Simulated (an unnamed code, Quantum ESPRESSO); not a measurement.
# Gate doping of 1T-CdF2, 1 layer, part 2 of 8

Aim: where the induced charge goes and how the bands change when 1T-CdF2, 1 layer is doped by a gate.

Quantum ESPRESSO 7.5; plane-wave DFT, PBE, GBRV ultrasoft pseudopotentials; geometry by the unnamed code with PAW datasets.

So far: Set-up; Relaxation with the unnamed code.

## 3. Self-consistent run: neutral sheet, no gate

The neutral sheet is the reference for densities and bands.

Level of this step: plane-wave DFT, PBE, GBRV ultrasoft pseudopotentials (Quantum ESPRESSO 7.5).

The input, g0.in:

```
&control
  prefix = 'g0'
  outdir = './out'
  pseudo_dir = './pseudo'
  calculation = 'scf'
  tprnfor = .true.
  tefield = .true.
  dipfield = .true.
/
&system
  ibrav = 0
  nat = 3
  ntyp = 2
  ecutwfc = 40
  ecutrho = 200
  occupations = 'smearing'
  smearing = 'fd'
  degauss = 0.004
  edir = 3
  emaxpos = 0.226352
  eopreg = 0.01
  eamp = 0.0
  nbnd = 19
/
&electrons
  conv_thr = 1e-07
  mixing_beta = 0.4
  electron_maxstep = 120
  mixing_mode = 'local-TF'
/
ATOMIC_SPECIES
  F   18.9984  f_pbe_v1.4.uspp.F.UPF
  Cd  112.4140  cd_pbe_v1.uspp.F.UPF
CELL_PARAMETERS angstrom
  3.54880963174863 0.00000000000000 0.00000000000000
  -1.77440481587431 3.07335929428921 0.00000000000000
  0.00000000000000 0.00000000000000 24.33380789530000
ATOMIC_POSITIONS crystal
  F   0.666666666667 0.333333333333 0.459002543664
  Cd  -0.000000000000 -0.000000000000 0.499999418800
  F   0.333333333333 0.666666666667 0.540998037536
K_POINTS automatic
  12 12 1 0 0 0
```

On the command line:

```console
$ OMP_NUM_THREADS=1 mpirun -n 4 pw.x -nk 4 -in g0.in > g0.out
```

The program printed:

```text
Program PWSCF v.7.5 starts
[citation notice left out]

     Parallel version (MPI & OpenMP), running on       4 processor cores
     Number of MPI processes:                 4
     Threads/MPI process:                     1

     MPI processes distributed on     1 nodes
[...]
Current dimensions of program PWSCF are:
     Max number of different atomic species (ntypx) = 10
     Max number of k-points (npk) =  40000
     Max angular momentum in pseudopotentials (lmaxx) =  4
     Presently no symmetry can be used with electric field

     K-points division:     npool     =       4
     Subspace diagonalization in iterative solution of the eigenvalue problem:
     a serial algorithm will be used

     G-vector sticks info
     --------------------
     sticks:   dense  smooth     PW     G-vecs:    dense   smooth      PW
     Sum         613     499    163                85215    61415   11597

     Using Slab Decomposition

     bravais-lattice index     =            0
     lattice parameter (alat)  =       6.7063  a.u.
     unit-cell volume          =    1791.0294 (a.u.)^3
     number of atoms/cell      =            3
     number of atomic types    =            2
     number of electrons       =        26.00
     number of Kohn-Sham states=           19
     kinetic-energy cutoff     =      40.0000  Ry
     charge density cutoff     =     200.0000  Ry
     scf convergence threshold =      1.0E-07
     mixing beta               =       0.4000
     number of iterations used =            8  local-TF  mixing
     Exchange-correlation= SLA  PW   PBE  PBE
                           (   1   4   3   4   0   0   0)

     celldm(1)=   6.706278  celldm(2)=   0.000000  celldm(3)=   0.000000
     celldm(4)=   0.000000  celldm(5)=   0.000000  celldm(6)=   0.000000

     crystal axes: (cart. coord. in units of alat)
               a(1) = (   1.000000   0.000000   0.000000 )
               a(2) = (  -0.500000   0.866025   0.000000 )
               a(3) = (   0.000000   0.000000   6.856893 )

     reciprocal axes: (cart. coord. in units 2 pi/alat)
               b(1) = (  1.000000  0.577350 -0.000000 )
               b(2) = (  0.000000  1.154701  0.000000 )
               b(3) = (  0.000000 -0.000000  0.145839 )

     PseudoPot. # 1 for F  read from file:
     ./pseudo/f_pbe_v1.4.uspp.F.UPF
     Pseudo is Ultrasoft, Zval =  7.0
     Generated by new atomic code, or converted to UPF format
     Using radial grid of  799 points,  4 beta functions with:
                l(1) =   0
                l(2) =   0
                l(3) =   1
                l(4) =   1
     Q(r) pseudized with  8 coefficients,  rinner =    0.950   0.950   0.950

     PseudoPot. # 2 for Cd read from file:
     ./pseudo/cd_pbe_v1.uspp.F.UPF
     Pseudo is Ultrasoft + core correction, Zval = 12.0
     Generated by new atomic code, or converted to UPF format
     Using radial grid of  889 points,  6 beta functions with:
                l(1) =   0
                l(2) =   0
                l(3) =   1
                l(4) =   1
                l(5) =   2
                l(6) =   2
     Q(r) pseudized with  6 coefficients,  rinner =    1.000   1.000   1.000
                                                       1.000   1.000

     atomic species   valence    mass     pseudopotential
     F                 7.00    18.99840     F ( 1.00)
     Cd               12.00   112.41400     Cd( 1.00)

     No symmetry found

   Cartesian axes

     site n.     atom                  positions (alat units)
         1        F      tau(   1) = (   0.5000000   0.2886751   3.1473313  )
         2        Cd     tau(   2) = (   0.0000000   0.0000000   3.4284425  )
         3        F      tau(   3) = (  -0.0000000   0.5773503   3.7095657  )

     number of k points=    74  Fermi-Dirac smearing, width (Ry)=  0.0040
                       cart. coord. in units 2pi/alat
        k(    1) = (   0.0000000   0.0000000   0.0000000), wk =   0.0138889
        k(    2) = (   0.0000000   0.0962250   0.0000000), wk =   0.0277778
        k(    3) = (   0.0000000   0.1924501   0.0000000), wk =   0.0277778
        k(    4) = (   0.0000000   0.2886751   0.0000000), wk =   0.0277778
        k(    5) = (   0.0000000   0.3849002   0.0000000), wk =   0.0277778
        k(    6) = (   0.0000000   0.4811252   0.0000000), wk =   0.0277778
        k(    7) = (   0.0000000  -0.5773503   0.0000000), wk =   0.0138889
        k(    8) = (   0.0833333   0.0481125   0.0000000), wk =   0.0277778
        k(    9) = (   0.0833333   0.1443376   0.0000000), wk =   0.0277778
        k(   10) = (   0.0833333   0.2405626   0.0000000), wk =   0.0277778
[...]
k(   74) = (  -0.5000000  -0.8660254   0.0000000), wk =   0.0138889

     Dense  grid:    85215 G-vectors     FFT dimensions: (  32,  32, 216)

     Smooth grid:    61415 G-vectors     FFT dimensions: (  27,  27, 192)

     Check: negative core charge=   -0.000001

     Initial potential from superposition of free atoms

     starting charge      25.5000, renormalised to      26.0000

     negative rho (up, down):  2.263E-02 0.000E+00

     Adding external electric field

     Computed dipole along edir(3) :
        Dipole               -0.0000 Ry au,         -0.0000 Debye
        Dipole field         -0.0000 Ry au,

        Potential amp.        0.0000 Ry
        Total length         45.5244 bohr

     Starting wfcs are   17 randomized atomic wfcs +    2 random wfcs

     Self-consistent Calculation

     iteration #  1     ecut=    40.00 Ry     beta= 0.40
     Davidson diagonalization with overlap
     ethr =  1.00E-02,  avg # of iterations =  9.9

     Threshold (ethr) on eigenvalues was too large:
     Diagonalizing with lowered threshold

     Davidson diagonalization with overlap
     ethr =  4.81E-04,  avg # of iterations =  2.6

     negative rho (up, down):  2.207E-02 0.000E+00

     Adding external electric field

     Computed dipole along edir(3) :
        Dipole                0.0015 Ry au,          0.0038 Debye
        Dipole field          0.0000 Ry au,

        Potential amp.       -0.0010 Ry
        Total length         45.5244 bohr

     total energy              =    -212.11303548 Ry
     estimated scf accuracy    <       0.12723722 Ry

[...]
total energy              =    -212.10424116 Ry
     estimated scf accuracy    <       0.00029456 Ry

     iteration #  6     ecut=    40.00 Ry     beta= 0.40
[...]
negative rho (up, down):  2.761E-02 0.000E+00

[...]
Dipole                0.0676 Ry au,          0.1718 Debye
[...]
total energy              =    -212.10424563 Ry
     estimated scf accuracy    <       0.00013978 Ry

     iteration #  7     ecut=    40.00 Ry     beta= 0.40
[...]
negative rho (up, down):  2.577E-02 0.000E+00

[...]
Dipole                0.0702 Ry au,          0.1785 Debye
[...]
total energy              =    -212.10419311 Ry
     estimated scf accuracy    <       0.00012247 Ry

     iteration #  8     ecut=    40.00 Ry     beta= 0.40
[...]
negative rho (up, down):  2.494E-02 0.000E+00

[...]
Dipole                0.0545 Ry au,          0.1384 Debye
[...]
total energy              =    -212.10415371 Ry
     estimated scf accuracy    <       0.00008261 Ry

     iteration #  9     ecut=    40.00 Ry     beta= 0.40
[...]
negative rho (up, down):  2.336E-02 0.000E+00

[...]
Dipole                0.0164 Ry au,          0.0416 Debye
[...]
total energy              =    -212.10410682 Ry
     estimated scf accuracy    <       0.00004354 Ry

     iteration # 10     ecut=    40.00 Ry     beta= 0.40
[...]
negative rho (up, down):  2.309E-02 0.000E+00

[...]
Dipole                0.0102 Ry au,          0.0259 Debye
[...]
total energy              =    -212.10410600 Ry
     estimated scf accuracy    <       0.00001652 Ry

     iteration # 11     ecut=    40.00 Ry     beta= 0.40
[...]
negative rho (up, down):  2.335E-02 0.000E+00

[...]
Dipole                0.0044 Ry au,          0.0112 Debye
[...]
total energy              =    -212.10410328 Ry
     estimated scf accuracy    <       0.00000709 Ry

     iteration # 12     ecut=    40.00 Ry     beta= 0.40
[...]
negative rho (up, down):  2.270E-02 0.000E+00

[...]
Dipole                0.0008 Ry au,          0.0021 Debye
[...]
total energy              =    -212.10410207 Ry
     estimated scf accuracy    <       0.00000297 Ry

     iteration # 13     ecut=    40.00 Ry     beta= 0.40
[...]
negative rho (up, down):  2.262E-02 0.000E+00

[...]
Dipole                0.0009 Ry au,          0.0023 Debye
[...]
total energy              =    -212.10410206 Ry
     estimated scf accuracy    <       0.00000081 Ry

     iteration # 14     ecut=    40.00 Ry     beta= 0.40
[...]
negative rho (up, down):  2.250E-02 0.000E+00

[...]
Dipole                0.0004 Ry au,          0.0011 Debye
[...]
total energy              =    -212.10410211 Ry
     estimated scf accuracy    <       0.00000030 Ry

     iteration # 15     ecut=    40.00 Ry     beta= 0.40
[...]
negative rho (up, down):  2.247E-02 0.000E+00

[...]
Dipole                0.0001 Ry au,          0.0001 Debye
[...]
total energy              =    -212.10410215 Ry
     estimated scf accuracy    <       0.00000012 Ry

     iteration # 16     ecut=    40.00 Ry     beta= 0.40
[...]
negative rho (up, down):  2.248E-02 0.000E+00

[...]
Dipole                0.0001 Ry au,          0.0004 Debye
[...]
End of self-consistent calculation

          k = 0.0000 0.0000 0.0000 (  7665 PWs)   bands (ev):

   -26.9902 -26.5390 -12.2253 -12.2253 -11.8111 -11.2467 -11.2467  -8.3531
    -7.9795  -7.9795  -7.6296  -6.7932  -6.7932  -2.9771   0.4303   1.4712
     1.8129   1.9271   2.8023

          k = 0.0000 0.0962 0.0000 (  7671 PWs)   bands (ev):

   -26.9762 -26.5449 -12.1935 -12.1852 -11.7837 -11.2695 -11.2566  -8.5086
    -8.0012  -7.9465  -7.6001  -6.8885  -6.8099  -2.7821   0.5656   1.5801
     1.9276   2.0319   2.9208

          k = 0.0000 0.1925 0.0000 (  7668 PWs)   bands (ev):

   -26.9369 -26.5616 -12.1083 -12.0719 -11.7098 -11.3281 -11.2752  -8.7979
    -8.0801  -7.9858  -7.5275  -7.1227  -6.8419  -2.2495   0.9448   1.9059
     2.2688   2.3445   3.2712

          k = 0.0000 0.2887 0.0000 (  7642 PWs)   bands (ev):

   -26.8805 -26.5866 -12.0020 -11.9232 -11.6095 -11.3803 -11.2719  -9.0597
    -8.2339  -8.1993  -7.5279  -7.2789  -6.8563  -1.4967   1.5102   2.4448
     2.8260   2.8586   3.8361

          k = 0.0000 0.3849 0.0000 (  7650 PWs)   bands (ev):

   -26.8178 -26.6174 -11.9215 -11.8605 -11.4586 -11.3540 -11.2148  -9.2287
    -8.5734  -8.4402  -7.6751  -7.2120  -6.8445  -0.6498   2.1878   3.1627
     3.4921   3.5992   4.1335

          k = 0.0000 0.4811 0.0000 (  7660 PWs)   bands (ev):

   -26.7600 -26.6515 -11.9011 -11.8869 -11.3232 -11.2181 -11.1240  -9.3029
    -8.9488  -8.6268  -7.7879  -7.1354  -6.8239   0.1428   2.6562   3.3594
     4.2195   4.5325   4.6246

[...]
the Fermi energy is    -4.9446 ev

!    total energy              =    -212.10410209 Ry
     estimated scf accuracy    <       0.00000006 Ry
     smearing contrib. (-TS)   =      -0.00000000 Ry
     internal energy E=F+TS    =    -212.10410209 Ry

     The total energy is F=E-TS. E is the sum of the following terms:
     one-electron contribution =   -1358.76066990 Ry
     hartree contribution      =     690.55086515 Ry
     xc contribution           =     -58.16806396 Ry
     ewald contribution        =     514.27376662 Ry
     electric field correction =       0.00000000 Ry

     convergence has been achieved in  16 iterations

     negative rho (up, down):  2.248E-02 0.000E+00

     Forces acting on atoms (cartesian axes, Ry/au):

     atom    1 type  1   force =     0.00000006    0.00000028   -0.00113194
     atom    2 type  2   force =     0.00000017   -0.00000026    0.00007255
     atom    3 type  1   force =    -0.00000023   -0.00000002    0.00105940

     Total force =     0.001552     Total SCF correction =     0.000504
     SCF correction compared to forces is large: reduce conv_thr to get better values

[...]
=------------------------------------------------------------------------------=
   JOB DONE.
=------------------------------------------------------------------------------=
```

Read from the output:

* free energy: -2885.8233 eV
* Fermi energy: -4.945 eV
* dipole along the normal: 8.33e-5 e·Å
* valence top, on the run's zero: -6.793 eV
* conduction bottom, on the run's zero: -2.977 eV
* gap by band count: 3.816 eV

The run needed 16 iterations to bring the estimated error under 1e-07 Ry.

## 4. Valence density

plot_num = 0 writes the valence density.

The input, g0.rho.in:

```
&inputpp
  prefix = 'g0'
  outdir = './out'
  filplot = 'g0.rho.dat'
  plot_num = 0
/
```

On the command line:

```console
$ OMP_NUM_THREADS=1 mpirun -n 4 pp.x -in g0.rho.in > g0.rho.out
```

The program printed:

```text
[banner, memory and clock lines left out]
Program POST-PROC v.7.5 starts

          URL

     ./out/g0.save/

     IMPORTANT: XC functional enforced from input :
     Exchange-correlation= PBE
                           (   1   4   3   4   0   0   0)
     Any further DFT definition will be discarded
     Please, verify this is what you really want

     Check: negative core charge=   -0.000001

     negative rho (up, down):  2.248E-02 0.000E+00

     Adding external electric field

     Computed dipole along edir(3) :
        Dipole                0.0001 Ry au,          0.0004 Debye
        Dipole field          0.0000 Ry au,

        Potential amp.       -0.0001 Ry
        Total length         45.5244 bohr

     Calling punch_plot, plot_num =   0
     Writing data to file  g0.rho.dat
     Message from routine chdens:
     namelist plot not found or invalid, exiting
```

Numbers from this step:

* electrons by integration: 26.00 e

The valence density, planar mean oscillates, so the rows of the table below give means over windows of 1 Å about each position, cut where the curve ends. Its maxima inside the range that stand out by 2 % of the span (Å: e/Å³): 11.2: 0.882, 11.9: 0.919, 12.4: 0.919, 13.2: 0.882. Its minima: 11.6: 0.701, 12.2: 0.894, 12.7: 0.701.

Mean over planes. Valence density, planar mean against z; means over each step:

```tsv
z (Å)	valence density, planar mean (e/Å³)
8	2.0e-5
9	6.8e-4
10	0.0315
11	0.608
12	0.853
13	0.766
14	0.123
15	0.00233
16	6.3e-5
```

Valence density in the ca plane at fractional y = 0.333, with atoms of F within 0.2 Å of it. It is the smooth field of the valence electrons, not physical close to the nuclei.

Ten steps, logarithmic in the rise over the least value, from '0' (0 e/Å³) to '9' (11 e/Å³), each cell a mean:
```
00000000000000000001333211100000000000000000
00000000000000000014676310000000000000000000
00000000000000000025998410000000000000000000
00000000000000000014897410000000000000000000
00000000000000000012454211000000000000000000
00000000000000000001122221110000000000000000
00000000000000000000012232221000000000000000
00000000000000000000012333221000000000000000
00000000000000000000112222211000000000000000
```
Columns run along c (16.0 Å, from fractional 0.15 to 0.81 of the cell), rows up along a (3.5 Å). Atoms in or near the plane, at fractional coordinates: F at (0.46, 0.67).

## 5. Potential by pp.x

The neutral sheet's potential is written as the reference.

The input, g0.pot.in:

```
&inputpp
  prefix = 'g0'
  outdir = './out'
  filplot = 'g0.pot.dat'
  plot_num = 11
/
```

On the command line:

```console
$ OMP_NUM_THREADS=1 mpirun -n 4 pp.x -in g0.pot.in > g0.pot.out
```

(Continued in part 3 of 8.)

[Logs are printed without paths, hosts, clocks, repeated set-up lines and the standing remarks that a program may print on its own settings, such as how far it seeks lower states.]

[Hosts, paths, dates, database ids (printed as entryN), source tags and the programs' standing remarks are cut or masked in the printed files.]

[Maps of the electrostatic potential energy from the unnamed code leave out the sawtooth potential of an applied field or a dipole correction, so their vacuum need not be flat; planar profiles and work functions include it.]
